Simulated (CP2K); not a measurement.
# NEXAFS of benzonitrile from linear-response TDDFT

Wanted: line positions and strengths at the C K edge of benzonitrile.

Method: linear-response TDDFT with core-valence separation, all-electron GAPW, in CP2K 2026.2.

Most raw output is cut from this account.

## Step 1: The structure

Bond lengths: N1–C2 1.161 Å, C2–C3 1.434 Å, C3–C4 1.399 Å, C4–C5 1.396 Å, C5–C6 1.395 Å, C6–C7 1.395 Å, C3–C8 1.399 Å, C7–C8 1.396 Å, C4–H9 1.088 Å, C5–H10 1.088 Å, C6–H11 1.088 Å, C7–H12 1.087 Å, C8–H13 1.088 Å. Angles: N1–C2–C3 180.0°, C2–C3–C4 120.1°, C2–C3–C8 120.1°, C4–C3–C8 119.8°, C3–C4–C5 120.1°, C3–C4–H9 120.5°, C5–C4–H9 119.4°, C4–C5–C6 120.0°, C4–C5–H10 120.0°, C6–C5–H10 120.0°, C5–C6–C7 120.1°, C5–C6–H11 119.9°, C7–C6–H11 119.9°, C6–C7–C8 120.0°.

## Step 2: Geometry

The start structure is a rough guess, built from the bonding pattern.

Input file run.inp:

```
&GLOBAL
  PROJECT mol
  RUN_TYPE GEO_OPT
  PRINT_LEVEL LOW
  PREFERRED_DIAG_LIBRARY SCALAPACK
&END GLOBAL
&MOTION
  &GEO_OPT
    OPTIMIZER BFGS
    MAX_ITER 60
    MAX_FORCE 6.0E-4
    MAX_DR 6.0E-3
    RMS_DR 3.0E-3
  &END GEO_OPT
&END MOTION
&FORCE_EVAL
  &DFT
    BASIS_SET_FILE_NAME BASIS_MOLOPT_UZH
    POTENTIAL_FILE_NAME POTENTIAL_UZH
    CHARGE 0
    &MGRID
      CUTOFF 320
      REL_CUTOFF 40
    &END MGRID
    &SCF
      EPS_SCF 1.0E-6
      MAX_SCF 60
    &END SCF
    &XC
      &XC_FUNCTIONAL PBE
      &END XC_FUNCTIONAL
    &END XC
  &END DFT
  &SUBSYS
    &CELL
      ABC 14 14 14
      PERIODIC XYZ
    &END CELL
    &TOPOLOGY
      &CENTER_COORDINATES
      &END CENTER_COORDINATES
    &END TOPOLOGY
    &COORD
      N     3.605600    0.636500    0.041100
      C     2.462600    0.434800    0.028100
      C     1.051000    0.185500    0.012000
      C     0.148700    1.251200    0.102900
      C    -1.225900    1.006800    0.087100
      C    -1.700900   -0.300300   -0.019400
      C    -0.804900   -1.365400   -0.110300
      C     0.570300   -1.124200   -0.094700
      H     0.508900    2.274800    0.186400
      H    -1.926800    1.835400    0.157800
      H    -2.771900   -0.489400   -0.031600
      H    -1.177900   -2.383500   -0.193200
      H     1.261000   -1.962300   -0.166200
    &END COORD
    &KIND N
      BASIS_SET TZV2P-MOLOPT-PBE-GTH-q5
      POTENTIAL GTH-PBE-q5
    &END KIND
    &KIND C
      BASIS_SET TZV2P-MOLOPT-PBE-GTH-q4
      POTENTIAL GTH-PBE-q4
    &END KIND
    &KIND H
      BASIS_SET TZV2P-MOLOPT-PBE-GTH-q1
      POTENTIAL GTH-PBE-q1
    &END KIND
  &END SUBSYS
&END FORCE_EVAL
```

Started as:

```bash
OMP_NUM_THREADS=4 cp2k.psmp -i run.inp -o run.out
```

Run time: 2.5 min. Hardware: 4 threads of Intel Xeon 6975P-C (Granite Rapids), shared host; peak memory 1.6 GiB; 6.3 min of CPU time.

The optimisation converged. Bond lengths (Å): N1–C2 1.167, C2–C3 1.430, C3–C4 1.407, C3–C8 1.408, C4–C5 1.394, C5–C6 1.399, C6–C7 1.399, C7–C8 1.394, C–H 1.089.

## Step 3: C K edge, PBEh(45%), aug-cc-pVDZ

One atom of each bonding pattern is excited: C2 (bonded to C and N), C3 (bonded to 3 C), C4 (bonded to 2 C and H), counted 2 times, C5 (bonded to 2 C and H), counted 2 times and C6 (bonded to 2 C and H).

Input file run.inp:

```
&GLOBAL
  PROJECT mol
  RUN_TYPE ENERGY
  PRINT_LEVEL LOW
  PREFERRED_DIAG_LIBRARY SCALAPACK
&END GLOBAL
&FORCE_EVAL
  &DFT
    BASIS_SET_FILE_NAME EMSL_BASIS_SETS
    POTENTIAL_FILE_NAME POTENTIAL
    AUTO_BASIS RI_XAS MEDIUM
    CHARGE 0
    &MGRID
      CUTOFF 300
      REL_CUTOFF 50
      NGRIDS 5
    &END MGRID
    &QS
      METHOD GAPW
    &END QS
    &POISSON
      PERIODIC NONE
      PSOLVER WAVELET
    &END POISSON
    &SCF
      SCF_GUESS ATOMIC
      EPS_SCF 1.0E-07
      MAX_SCF 60
    &END SCF
    &XC
      &XC_FUNCTIONAL
        &HYB_GGA_XC_PBEH
          _BETA 0.45
        &END HYB_GGA_XC_PBEH
      &END XC_FUNCTIONAL
      &HF
        FRACTION 0.45
        &MEMORY
          MAX_MEMORY 6000
        &END MEMORY
      &END HF
    &END XC
    &XAS_TDP
      &DONOR_STATES
        DEFINE_EXCITED BY_INDEX
        ATOM_LIST 2 3 4 5 6
        STATE_TYPES 1s 1s 1s 1s 1s
        N_SEARCH 8
        LOCALIZE
      &END DONOR_STATES
      TAMM_DANCOFF T
      N_EXCITED 30
      GRID C 150 200
      &KERNEL
        RI_REGION 3
        &XC_FUNCTIONAL
          &HYB_GGA_XC_PBEH
            _BETA 0.45
          &END HYB_GGA_XC_PBEH
        &END XC_FUNCTIONAL
        &EXACT_EXCHANGE
          FRACTION 0.45
        &END EXACT_EXCHANGE
      &END KERNEL
    &END XAS_TDP
    &LOCALIZE
    &END LOCALIZE
  &END DFT
  &SUBSYS
    &CELL
      ABC 15 15 15
      PERIODIC NONE
    &END CELL
    &TOPOLOGY
      &CENTER_COORDINATES
      &END CENTER_COORDINATES
    &END TOPOLOGY
    &COORD
      N     3.603092    0.644174    0.042659
      C     2.454902    0.436464    0.027369
      C     1.047274    0.185494    0.010665
      C     0.142412    1.259359    0.102663
      C    -1.228714    1.008386    0.087134
      C    -1.703936   -0.303076   -0.018788
      C    -0.804264   -1.370332   -0.109758
      C     0.569512   -1.134178   -0.095567
      H     0.523542    2.275864    0.185786
      H    -1.929054    1.839855    0.158213
      H    -2.777061   -0.492242   -0.031295
      H    -1.175160   -2.391344   -0.193135
      H     1.277454   -1.958424   -0.165947
    &END COORD
    &KIND N
      BASIS_SET aug-cc-pVDZ
      POTENTIAL ALL
    &END KIND
    &KIND C
      BASIS_SET aug-cc-pVDZ
      POTENTIAL ALL
    &END KIND
    &KIND H
      BASIS_SET aug-cc-pVDZ
      POTENTIAL ALL
    &END KIND
  &END SUBSYS
&END FORCE_EVAL
```

Elapsed: 2.1 min, on 4 threads; peak memory 3.4 GiB; 5.9 min of CPU time.

229 basis functions. The leading line of an atom is its first one with 35 % of the strongest within 2.5 eV of its lowest line over the strength cut. The first lines with a strength over 0.0015, states within 0.01 eV together:

| atom | energy (eV) | states | strength, one atom |
| --- | --- | --- | --- |
| C2 (bonded to C and N) | 282.01 | 1 | 0.0349 |
|  | 282.48 | 1 | 0.0569 |
|  | 285.50 | 1 | 0.0275 |
|  | 286.98 | 1 | 0.0020 |
|  | 287.07 | 1 | 0.0018 |
|  | 287.90 | 1 | 0.0018 |
|  | 288.84 | 1 | 0.0017 |
| C3 (bonded to 3 C) | 281.93 | 1 | 0.0417 |
|  | 285.82 | 1 | 0.0058 |
|  | 286.63 | 1 | 0.0125 |
|  | 286.69 | 1 | 0.0049 |
|  | 287.02 | 1 | 0.0035 |
|  | 287.37 | 1 | 0.0016 |
|  | 288.28 | 1 | 0.0050 |
| C4 (bonded to 2 C and H), 2 alike | 281.20 | 1 | 0.0528 |
|  | 284.89 | 1 | 0.0119 |
|  | 285.89 | 1 | 0.0041 |
|  | 285.96 | 1 | 0.0027 |
|  | 286.44 | 1 | 0.0025 |
|  | 286.45 | 1 | 0.0032 |
|  | 286.72 | 1 | 0.0020 |
| C5 (bonded to 2 C and H), 2 alike | 281.41 | 1 | 0.0519 |
|  | 284.55 | 1 | 0.0116 |
|  | 285.69 | 1 | 0.0021 |
|  | 286.26 | 1 | 0.0045 |
|  | 286.28 | 1 | 0.0018 |
|  | 286.79 | 1 | 0.0055 |
|  | 286.88 | 1 | 0.0017 |
| C6 (bonded to 2 C and H) | 281.11 | 1 | 0.0515 |
|  | 284.60 | 1 | 0.0117 |
|  | 285.86 | 1 | 0.0036 |
|  | 286.30 | 1 | 0.0066 |
|  | 286.78 | 1 | 0.0049 |
|  | 287.46 | 1 | 0.0057 |
|  | 287.55 | 1 | 0.0015 |

On this uncorrected scale the thresholds (GW2X ionisation energy less its shift, from the run below) lie at C2 287.3, C3 287.6, C4 287.0, C5 286.8 and C6 286.9 eV; lines above them are discretised continuum.

Broadened with Gaussians of full width 0.5 eV, alike atoms added (oscillator strength per eV; rows of zeros left out):

| E (eV) | sum | C2 | C3 | C4 |
| --- | --- | --- | --- | --- |
| 280.50 | 0.003 | 0.000 | 0.000 | 0.001 |
| 280.75 | 0.047 | 0.000 | 0.000 | 0.021 |
| 281.00 | 0.243 | 0.000 | 0.000 | 0.126 |
| 281.25 | 0.418 | 0.000 | 0.000 | 0.192 |
| 281.50 | 0.282 | 0.004 | 0.010 | 0.074 |
| 281.75 | 0.146 | 0.030 | 0.054 | 0.007 |
| 282.00 | 0.152 | 0.074 | 0.074 | 0.000 |
| 282.25 | 0.120 | 0.095 | 0.025 | 0.000 |
| 282.50 | 0.114 | 0.111 | 0.002 | 0.000 |
| 282.75 | 0.050 | 0.048 | 0.000 | 0.000 |
| 283.00 | 0.009 | 0.006 | 0.000 | 0.003 |
| 283.25 | 0.005 | 0.000 | 0.000 | 0.004 |
| 283.50 | 0.002 | 0.000 | 0.000 | 0.002 |
| 284.00 | 0.002 | 0.000 | 0.000 | 0.000 |
| 284.25 | 0.022 | 0.000 | 0.000 | 0.000 |
| 284.50 | 0.070 | 0.000 | 0.000 | 0.008 |
| 284.75 | 0.081 | 0.000 | 0.000 | 0.036 |
| 285.00 | 0.052 | 0.004 | 0.000 | 0.039 |
| 285.25 | 0.041 | 0.028 | 0.000 | 0.011 |
| 285.50 | 0.070 | 0.053 | 0.004 | 0.005 |
| 285.75 | 0.075 | 0.026 | 0.012 | 0.019 |
| 286.00 | 0.067 | 0.003 | 0.008 | 0.028 |
| 286.25 | 0.076 | 0.001 | 0.007 | 0.026 |
| 286.50 | 0.094 | 0.001 | 0.026 | 0.028 |
| 286.75 | 0.097 | 0.004 | 0.032 | 0.017 |
| 287.00 | 0.065 | 0.009 | 0.016 | 0.008 |
| 287.25 | 0.055 | 0.006 | 0.007 | 0.008 |
| 287.50 | 0.065 | 0.002 | 0.004 | 0.019 |
| 287.75 | 0.052 | 0.003 | 0.002 | 0.026 |
| 288.00 | 0.042 | 0.004 | 0.008 | 0.017 |
| 288.25 | 0.068 | 0.003 | 0.023 | 0.023 |
| 288.50 | 0.098 | 0.002 | 0.022 | 0.044 |
| 288.75 | 0.111 | 0.004 | 0.024 | 0.044 |
| 289.00 | 0.101 | 0.006 | 0.031 | 0.025 |
| 289.25 | 0.068 | 0.010 | 0.023 | 0.013 |
| 289.50 | 0.057 | 0.014 | 0.012 | 0.015 |
| 289.75 | 0.084 | 0.011 | 0.015 | 0.024 |

## Step 4: GW2X correction, C K edge

Changed: GW2X switched on. The orbitals of the earlier run with this functional and basis are copied in, so most of the SCF is skipped.

run.inp, as its differences from that of step 3:

```diff
@@ -25,3 +25,3 @@
     &SCF
-      SCF_GUESS ATOMIC
+      SCF_GUESS RESTART
       EPS_SCF 1.0E-07
@@ -64,2 +64,4 @@
       &END KERNEL
+      &GW2X
+      &END GW2X
     &END XAS_TDP
```

Run time: 55 s. Hardware: 4 threads; peak memory 3.6 GiB.

The closing ENERGY line (-322.453 Ha) differs from the SCF total energy (-324.164 Ha); it is printed after the GW2X step and isn't used here.

Against PBEh(45%) in aug-cc-pVDZ, the leading lines move by +6.46 eV (C2, to 288.47), +5.44 eV (C3, to 287.37), +5.74 eV (C4, to 286.94), +5.79 eV (C5, to 287.20) and +5.73 eV (C6, to 286.84).

| atom | GW2X shift (eV) | core ionisation energy (eV) | leading line (eV) | term value (eV) |
| --- | --- | --- | --- | --- |
| C2 | 6.46 | 293.72 | 288.47 | 5.25 |
| C3 | 5.44 | 293.04 | 287.37 | 5.67 |
| C4 | 5.73 | 292.76 | 286.94 | 5.82 |
| C5 | 5.79 | 292.62 | 287.20 | 5.42 |
| C6 | 5.73 | 292.64 | 286.84 | 5.80 |

## Step 5: Another functional, C K edge

Changed: functional from PBEh(45%) to PBE0.

run.inp, as its differences from that of step 3:

```diff
@@ -32,3 +32,2 @@
         &HYB_GGA_XC_PBEH
-          _BETA 0.45
         &END HYB_GGA_XC_PBEH
@@ -36,3 +35,3 @@
       &HF
-        FRACTION 0.45
+        FRACTION 0.25
         &MEMORY
@@ -57,3 +56,2 @@
           &HYB_GGA_XC_PBEH
-            _BETA 0.45
           &END HYB_GGA_XC_PBEH
@@ -61,3 +59,3 @@
         &EXACT_EXCHANGE
-          FRACTION 0.45
+          FRACTION 0.25
         &END EXACT_EXCHANGE
```

The job ended after 1.9 min (4 threads; peak memory 3.3 GiB).

Against PBEh(45%) in aug-cc-pVDZ, the leading lines move by -5.81 eV (C3, to 276.12), -5.64 eV (C4, to 275.56), -5.68 eV (C5, to 275.73) and -5.68 eV (C6, to 275.43); the strength of C3's goes from 0.0417 to 0.0288. For C2 the rule picks another line of the list in the two runs, so no shift is given. The next line of C3 over the strength cut lies 3.55 eV higher, against 3.89.

## Step 6: Another basis, C K edge

Changed: basis from aug-cc-pVDZ to aug-pc-1.

run.inp, as its differences from that of step 3:

```diff
@@ -93,3 +93,3 @@
     &KIND N
-      BASIS_SET aug-cc-pVDZ
+      BASIS_SET aug-pc-1
       POTENTIAL ALL
@@ -97,3 +97,3 @@
     &KIND C
-      BASIS_SET aug-cc-pVDZ
+      BASIS_SET aug-pc-1
       POTENTIAL ALL
@@ -101,3 +101,3 @@
     &KIND H
-      BASIS_SET aug-cc-pVDZ
+      BASIS_SET aug-pc-1
       POTENTIAL ALL
```

It took 2.1 min on 4 threads; peak memory 3.4 GiB.

Against PBEh(45%) in aug-cc-pVDZ, the leading lines move by -0.24 eV (C2, to 281.77), -0.25 eV (C3, to 281.68), -0.22 eV (C4, to 280.98), -0.24 eV (C5, to 281.17) and -0.25 eV (C6, to 280.86); the strength of C2's goes from 0.0349 to 0.0369.

| atom | energy (eV) | states | strength, one atom |
| --- | --- | --- | --- |
| C2 (bonded to C and N) | 281.77 | 1 | 0.0369 |
|  | 282.22 | 1 | 0.0594 |
|  | 285.24 | 1 | 0.0292 |
|  | 286.50 | 1 | 0.0016 |
| C3 (bonded to 3 C) | 281.68 | 1 | 0.0439 |
|  | 285.55 | 1 | 0.0061 |
|  | 286.39 | 1 | 0.0118 |
|  | 286.41 | 1 | 0.0049 |
| C4 (bonded to 2 C and H), 2 alike | 280.98 | 1 | 0.0551 |
|  | 284.64 | 1 | 0.0119 |
|  | 285.63 | 1 | 0.0042 |
|  | 285.71 | 1 | 0.0028 |
| C5 (bonded to 2 C and H), 2 alike | 281.17 | 1 | 0.0544 |
|  | 284.30 | 1 | 0.0117 |
|  | 285.42 | 1 | 0.0021 |
|  | 285.84 | 1 | 0.0034 |
| C6 (bonded to 2 C and H) | 280.86 | 1 | 0.0539 |
|  | 284.35 | 1 | 0.0118 |
|  | 285.58 | 1 | 0.0038 |
|  | 285.88 | 1 | 0.0048 |

## Step 7: The C K edge level by level

| level | exact exchange (%) | C2 (eV) | C3 (eV) | C4 (eV) | C5 (eV) | C6 (eV) |
| --- | --- | --- | --- | --- | --- | --- |
| PBE0 | 25 | 277.23* | 276.12 | 275.56 | 275.73 | 275.43 |
| PBEh(45%) | 45 | 282.01 | 281.93 | 281.20 | 281.41 | 281.11 |
| PBEh(45%) + GW2X | 45 | 288.47 | 287.37 | 286.94 | 287.20 | 286.84 |

Leading lines; a star marks one with a weaker line over the strength cut below it.

## Step 8: Results

```json
{
 "C 1s ionisation energy, PBEh(45%) + GW2X": "C2 293.72, C3 293.04, C4 292.76, C5 292.62 and C6 292.64 eV",
 "C K edge, leading lines, PBEh(45%) + GW2X": "C2 288.47 eV, C3 287.37 eV, C4 286.94 eV, C5 287.20 eV and C6 286.84 eV"
}
```

**Reading.** At PBEh(45%) + GW2X the leading lines run from C6 (bonded to 2 C and H) to C2 (bonded to C and N) over 1.63 eV. Lines are vertical, at one geometry, with no vibrational structure. GW2X ionisation energies and lines can be off by 1 to 2 eV either way, and a good line position may hide errors that cancel. These values hold no scalar relativity, about 0.1 eV for C 1s. Rydberg lines, and the discretised continuum above threshold, depend on the basis and the box.

[Logs are printed without paths, hosts, clocks, repeated set-up lines and the standing remarks that a program may print on its own settings, such as how far it seeks lower states.]

[Hosts, paths, dates, database ids (printed as entryN), source tags and the programs' standing remarks are cut or masked in the printed files.]
